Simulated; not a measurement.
Records of electronic-structure calculations.

```xyz
14
Lattice="3.840 0.000 0.000 0.000 8.146 0.000 0.000 0.000 22.431" Properties=species:S:1:pos:R:3 subject="Simulated STM of Ir(110) with every third atom of each close-packed row removed" method="plane-wave DFT, PBE, built-in PAW; Tersoff-Hamann images (and 3 further levels or steps)" program="unnamed code" settings_of_one_run="cutoff 420 eV, 16×8×1 k-mesh, Fermi-Dirac occupations, smearing width 0.05 eV, surface Ir(110) with every third atom of each close-packed row removed, biases (-0.05, -0.4, -1.2, 0.05, 0.4, 1.2) V, heights (3, 5) Å" cost="6 runs, 15 min in all on 8 threads of Arm Neoverse V1, shared host (the runs of this entry)" notes="The program’s warnings: xc potential rough in thin density. Windows of 0.1 eV or less hold few states of the mesh, so their images are sensitive to sampling. The in-plane cell was held at the value typed in, not relaxed. Spin-orbit coupling is left out, which matters for the bands of elements this heavy." work_function="4.84 eV" filled_states_sample_bias_minus_0p05_v_setpoint_the_mean_density_at_3_a="corrugation 1.6 Å, highest 1.1 Å off the nearest upper atom (Ir)" filled_states_sample_bias_minus_0p05_v_setpoint_the_mean_density_at_5_a="corrugation 1.1 Å, highest 1.3 Å off the nearest upper atom (Ir)" filled_states_sample_bias_minus_0p4_v_setpoint_the_mean_density_at_3_a="corrugation 1.1 Å, highest over Ir" filled_states_sample_bias_minus_0p4_v_setpoint_the_mean_density_at_5_a="corrugation 0.71 Å, highest 1.3 Å off the nearest upper atom (Ir)" filled_states_sample_bias_minus_1p2_v_setpoint_the_mean_density_at_3_a="corrugation 0.87 Å, highest over Ir" filled_states_sample_bias_minus_1p2_v_setpoint_the_mean_density_at_5_a="corrugation 0.52 Å, highest 1.3 Å off the nearest upper atom (Ir)" empty_states_sample_bias_plus_0p05_v_setpoint_the_mean_density_at_3_a="corrugation 0.96 Å, highest 1.3 Å off the nearest upper atom (Ir)" empty_states_sample_bias_plus_0p05_v_setpoint_the_mean_density_at_5_a="corrugation 0.67 Å, highest 1.3 Å off the nearest upper atom (Ir)" empty_states_sample_bias_plus_0p4_v_setpoint_the_mean_density_at_3_a="corrugation 1.4 Å, highest over Ir" empty_states_sample_bias_plus_0p4_v_setpoint_the_mean_density_at_5_a="corrugation 0.67 Å, highest 1.3 Å off the nearest upper atom (Ir)" empty_states_sample_bias_plus_1p2_v_setpoint_the_mean_density_at_3_a="corrugation 1.5 Å, highest over Ir" empty_states_sample_bias_plus_1p2_v_setpoint_the_mean_density_at_5_a="corrugation 0.65 Å, highest 1.3 Å off the nearest upper atom (Ir)"
Ir    0.000    0.000    8.500
Ir    0.000    2.715    8.500
Ir    0.000    5.431    8.500
Ir    1.920    1.358    9.858
Ir    1.920    4.073    9.858
Ir    1.920    6.788    9.858
Ir    0.000   -0.022   11.165
Ir    0.000    2.738   11.165
Ir    0.000    5.431   11.222
Ir    1.920    1.358   12.697
Ir    1.920    4.079   12.582
Ir    1.920    6.782   12.582
Ir    0.000    0.018   13.778
Ir    0.000    2.698   13.778
```

[Logs are printed without paths, hosts, clocks, repeated set-up lines and the standing remarks that a program may print on its own settings, such as how far it seeks lower states.]

[Hosts, paths, dates, database ids (printed as entryN), source tags and the programs' standing remarks are cut or masked in the printed files.]
